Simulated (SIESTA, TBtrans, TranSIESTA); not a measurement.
# Green-function transport: Cr chain with an N atom bridging one bond, part 3 of 6

Wanted: T(E) and the current-voltage curve of Cr chain with an N atom bridging one bond. The current runs along the third cell vector; the first and last atoms are layers of the leads.

SIESTA 5.4.2, TranSIESTA 5.4.2 and TBtrans 5.4.2; LDA, numerical atomic orbitals (DZP), PseudoDojo norm-conserving files converted to PSML; Green functions with half-infinite leads (the session's first sound run).

So far. Step 2 (Bulk run of the lead): SIESTA lists orbital radii in bohr. The longest on the lead's atoms, 7.43 bohr, is 3.93 Å, so two such orbitals overlap up to 7.86 Å; the nearest atoms of layers two apart are 12.00 Å apart. The projectors of the pseudopotentials let the Hamiltonian reach a little farther than the overlap. Step 3 (Self-consistent junction, 0 V): The open region is not held to a fixed charge; it ends 0.020 electron over neutrality, which is small.

### 4. T(E) at 0 V

This step: LDA, numerical atomic orbitals (DZP), PseudoDojo norm-conserving files converted to PSML; open system by non-equilibrium Green functions (TBtrans 5.4.2).

With the Hamiltonian fixed, the transmission follows on an energy grid along the real axis; no further self-consistency is needed.

The input, TBT.fdf:

```
TS.Voltage 0 eV
%block TBT.k
  1 0 0 0.0
  0 1 0 0.0
  0 0 1 0.0
%endblock TBT.k
%block TBT.Contour.line
  from -2.0125 eV to 2.0125 eV
  delta 0.025 eV
  method mid-rule
%endblock TBT.Contour.line
TBT.T.Bulk true
TBT.DOS.Gf true
TBT.T.Eig 3
TBT.Elecs.Eta 0.0001 eV
TBT.DOS.A true
TBT.Current.Orb true
%include DEV.fdf
```

Run with:

```bash
> OMP_NUM_THREADS=1 mpirun -n 4 tbtrans TBT.fdf > main.tbt0.out
```

What it wrote:

```text
[set-up: chosen lines alone; mixer, timer, moment and ruler lines and repeats of a warning are left out throughout]
                           *  WELCOME TO TBtrans  *
reinit: Reading from file TBT.fdf
reinit: System Label: DEV
tbt: Number of transport k-points = 1
tbt: Electronic temperature (reference)             =  300.0000 K
tbt: No applied bias
tbt:           >> Electrodes <<
tbt: >> Left
tbt:   Chemical shift                               =    0.000000 eV
tbt:   Electronic temperature                       =  300.000000 K
tbt:   Electrode self-energy imaginary Eta          =  0.1000E-03 eV
tbt: >> Right
tbt:   Chemical shift                               =    0.000000 eV
tbt:   Electronic temperature                       =  300.000000 K
tbt:   Electrode self-energy imaginary Eta          =  0.1000E-03 eV
ts:              >> TBtrans contour <<
 Left principal cell is perfect!
 Right principal cell is perfect!
Region (5): [A]-device
  [ 5 -- 9 ]
  [ 1 -- 4 ]
  [ 5 -- 8 ]
  [ 10 -- 13 ]
  [ 6 -- 9 ]
Region (2): [TRI] device region
tbt: [memory] sum of electrode and sparse: 1.190 MB
tbt: Estimated file size of DEV.TBT_UP.nc: 4.492 MB
[...]
Currents (ensure entire Fermi function window):
Left -> Right, V [V] / I [A]:  0.00000     V /  0.00000     A
Left -> Right, V [V] / P [W]:  0.00000     V /  0.00000     W
[...]
tbt: Estimated file size of DEV.TBT_DN.nc: 4.492 MB
[...]
Currents (ensure entire Fermi function window):
Left -> Right, V [V] / I [A]:  0.00000     V /  0.00000     A
Left -> Right, V [V] / P [W]:  0.00000     V /  0.00000     W
```

The job ended after 5.2 s (4 MPI ranks of Arm Neoverse V1, shared host; peak memory 0.17 GiB).

Numbers from this step:

- transmission of spin up: 2.539
- transmission of spin down: 0.8600
- open channels, spin up: 2.998
- open channels, spin down: 0.9997
- conductance: 1.690 G₀
- thermopower: 4.998 μV/K

Each spin. Table of transmission by energy, zero at the Fermi level:

| energy (eV) | up | down |
| --- | --- | --- |
| -2.000 | 1.57 | 0.00140 |
| -1.900 | 1.64 | 0.00121 |
| -1.800 | 1.70 | 6.1e-4 |
| -1.700 | 1.74 | 8.0e-5 |
| -1.600 | 1.81 | 1.3e-4 |
| -1.500 | 1.95 | 0.00134 |
| -1.400 | 2.28 | 0.00438 |
| -1.300 | 3.31 | 0.0101 |
| -1.200 | 4.16 | 0.0195 |
| -1.100 | 4.77 | 0.0341 |
| -1.025 | 4.90 | 0.0492 |
| -1.000 | 4.88 | 0.0553 |
| -0.900 | 4.71 | 0.0851 |
| -0.800 | 4.62 | 0.126 |
| -0.700 | 4.65 | 0.179 |
| -0.600 | 3.41 | 0.248 |
| -0.500 | 3.69 | 0.332 |
| -0.400 | 3.77 | 0.431 |
| -0.375 | 3.77 | 0.457 |
| -0.300 | 3.74 | 0.540 |
| -0.200 | 3.41 | 0.654 |
| -0.100 | 2.76 | 0.764 |
| 0.000 | 2.54 | 0.860 |
| 0.100 | 2.17 | 0.935 |
| 0.200 | 1.37 | 0.982 |
| 0.300 | 0.819 | 1.000 |
| 0.400 | 0.801 | 0.983 |
| 0.500 | 0.786 | 0.915 |
| 0.600 | 0.776 | 0.786 |
| 0.700 | 0.774 | 1.62 |
| 0.800 | 0.789 | 1.97 |
| 0.900 | 0.867 | 2.19 |
| 1.000 | 1.10 | 2.33 |
| 1.100 | 1.23 | 2.41 |
| 1.200 | 1.29 | 2.45 |
| 1.300 | 1.32 | 2.46 |
| 1.400 | 1.32 | 2.45 |
| 1.500 | 1.32 | 2.42 |
| 1.600 | 1.31 | 2.38 |
| 1.700 | 1.30 | 2.32 |
| 1.800 | 1.28 | 2.25 |
| 1.900 | 1.27 | 2.14 |
| 2.000 | 1.26 | 1.50 |

Mulliken DOS an atom, spin up over height of the atomic layer and energy from the Fermi level.

Ten even steps from '_' (0.07 states/eV) to '@' (3.87 states/eV), each cell a mean:
```
__________
__________
__________
__________
__________
__..__..__
__________
__________
__________
__________
::::__::::
::--__--::
----__----
::--__--::
##++__++##
@@**__**@@
####__####
%%##__##%%
==++__++==
::--__--::
--::__::--
--..__..--
```
Columns: height of the atomic layer (Å) from 10.8 to 18.2 (not evenly spaced); rows upwards: energy from the Fermi level (eV) from -2 to 2.

Mulliken DOS an atom, spin down over height of the atomic layer and energy from the Fermi level.

Ten even steps from '0' (0.0 states/eV) to '9' (4.3 states/eV), each cell a mean:
```
29092
12021
12021
12021
23032
33033
43034
42024
00000
00000
00000
00000
00000
00000
00000
00000
00000
00000
00000
00000
00000
00000
```
Columns: height of the atomic layer (Å) from 10.8 to 18.2 (not evenly spaced); rows upwards: energy from the Fermi level (eV) from -2 to 2.

Each spin. The open channels of the lead by energy, zero at the Fermi level:

| energy (eV) | up | down |
| --- | --- | --- |
| -2.000 | 4.00 | 0.999 |
| -1.900 | 4.00 | 0.999 |
| -1.800 | 4.00 | 0.999 |
| -1.700 | 4.00 | 0.999 |
| -1.600 | 4.00 | 0.999 |
| -1.500 | 4.00 | 1.000 |
| -1.400 | 4.00 | 1.000 |
| -1.300 | 5.99 | 1.000 |
| -1.200 | 5.99 | 1.000 |
| -1.100 | 5.99 | 1.000 |
| -1.000 | 5.99 | 1.000 |
| -0.900 | 5.99 | 1.000 |
| -0.800 | 5.99 | 1.000 |
| -0.700 | 5.98 | 1.000 |
| -0.600 | 4.00 | 1.000 |
| -0.500 | 4.00 | 1.000 |
| -0.400 | 4.00 | 1.000 |
| -0.300 | 4.00 | 1.000 |
| -0.200 | 4.00 | 1.000 |
| -0.100 | 3.00 | 1.000 |
| 0.000 | 3.00 | 1.000 |
| 0.100 | 3.00 | 1.000 |
| 0.200 | 2.99 | 1.000 |
| 0.300 | 1.000 | 1.000 |
| 0.400 | 1.000 | 1.000 |
| 0.500 | 1.000 | 1.000 |
| 0.600 | 1.000 | 2.98 |
| 0.700 | 1.000 | 3.99 |
| 0.800 | 1.000 | 4.00 |
| 0.900 | 1.000 | 4.00 |
| 1.000 | 3.00 | 4.00 |
| 1.100 | 3.00 | 4.00 |
| 1.200 | 3.00 | 4.00 |
| 1.300 | 3.00 | 4.00 |
| 1.400 | 3.00 | 4.00 |
| 1.500 | 3.00 | 4.00 |
| 1.600 | 3.00 | 4.00 |
| 1.700 | 3.00 | 4.00 |
| 1.800 | 3.00 | 4.00 |
| 1.900 | 3.00 | 4.00 |
| 2.000 | 3.00 | 4.00 |

The eigenchannel transmission by energy, zero at the Fermi level:

| energy (eV) | channel 1 up | channel 2 up | channel 3 up | channel 1 down | channel 2 down | channel 3 down |
| --- | --- | --- | --- | --- | --- | --- |
| -2.000 | 0.973 | 0.400 | 0.136 | 0.00140 | 3.4e-12 | 2.3e-14 |
| -1.800 | 0.990 | 0.526 | 0.111 | 6.1e-4 | 2.8e-12 | 2.3e-14 |
| -1.600 | 0.996 | 0.640 | 0.171 | 1.3e-4 | 8.5e-12 | 2.1e-13 |
| -1.400 | 0.999 | 0.722 | 0.303 | 0.00438 | 4.4e-12 | 6.1e-14 |
| -1.200 | 1.000 | 0.924 | 0.874 | 0.0195 | 4.1e-12 | 4.9e-14 |
| -1.000 | 1.000 | 0.982 | 0.982 | 0.0553 | 3.9e-12 | 4.7e-14 |
| -0.800 | 0.999 | 0.980 | 0.955 | 0.126 | 3.9e-12 | 5.1e-14 |
| -0.600 | 1.000 | 0.958 | 0.947 | 0.248 | 3.9e-12 | 6.8e-14 |
| -0.400 | 0.997 | 0.993 | 0.896 | 0.431 | 4.0e-12 | 1.3e-13 |
| -0.200 | 0.992 | 0.953 | 0.854 | 0.654 | 4.3e-12 | 3.5e-13 |
| 0.000 | 1.000 | 0.955 | 0.584 | 0.860 | 5.6e-12 | 1.1e-12 |
| 0.200 | 0.842 | 0.510 | 0.0181 | 0.982 | 1.7e-11 | 5.4e-12 |
| 0.400 | 0.801 | 3.8e-8 | 2.2e-9 | 0.983 | 2.2e-10 | 1.4e-10 |
| 0.600 | 0.776 | 1.0e-7 | 9.9e-10 | 0.733 | 0.0530 | 2.4e-4 |
| 0.800 | 0.789 | 1.1e-7 | 3.4e-9 | 0.977 | 0.508 | 0.424 |
| 1.000 | 0.928 | 0.0906 | 0.0770 | 1.000 | 0.721 | 0.596 |
| 1.200 | 0.951 | 0.251 | 0.0894 | 0.973 | 0.822 | 0.660 |
| 1.400 | 0.948 | 0.294 | 0.0814 | 0.913 | 0.860 | 0.669 |
| 1.600 | 0.940 | 0.301 | 0.0702 | 0.867 | 0.833 | 0.651 |
| 1.800 | 0.933 | 0.295 | 0.0568 | 0.848 | 0.738 | 0.613 |
| 2.000 | 0.930 | 0.283 | 0.0420 | 0.810 | 0.603 | 0.0866 |

The conductance is 1.69 G0. The largest eigenchannels at the Fermi level pass 1.00, 0.96, 0.86 and 0.58. By hand: With G0 = 2e²/h = 77.48 µS, G = 1.69 × 77.48 µS = 131 µS, a resistance of 7.64 kΩ. Mott's formula S = −(π²k²T/3e) d ln T/dE has the factor 7.33 µV/K × eV at 300 K; T(−0.05 eV) = 3.504 and T(+0.05 eV) = 3.256 give a slope of -0.733 per eV and S ≈ 5.37 µV/K, against 5.00 from the full integral. The shot noise follows from the channels: F = ΣT(1 − T)/ΣT = 0.406 / 3.40 = 0.12.

(Continued in part 4 of 6.)

[Logs are printed without paths, hosts, clocks, repeated set-up lines and the standing remarks that a program may print on its own settings, such as how far it seeks lower states.]

[Hosts, paths, dates, database ids (printed as entryN), source tags and the programs' standing remarks are cut or masked in the printed files.]

[The hand estimate by Mott's formula is printed only where it lies within 25 % of the full integral.]
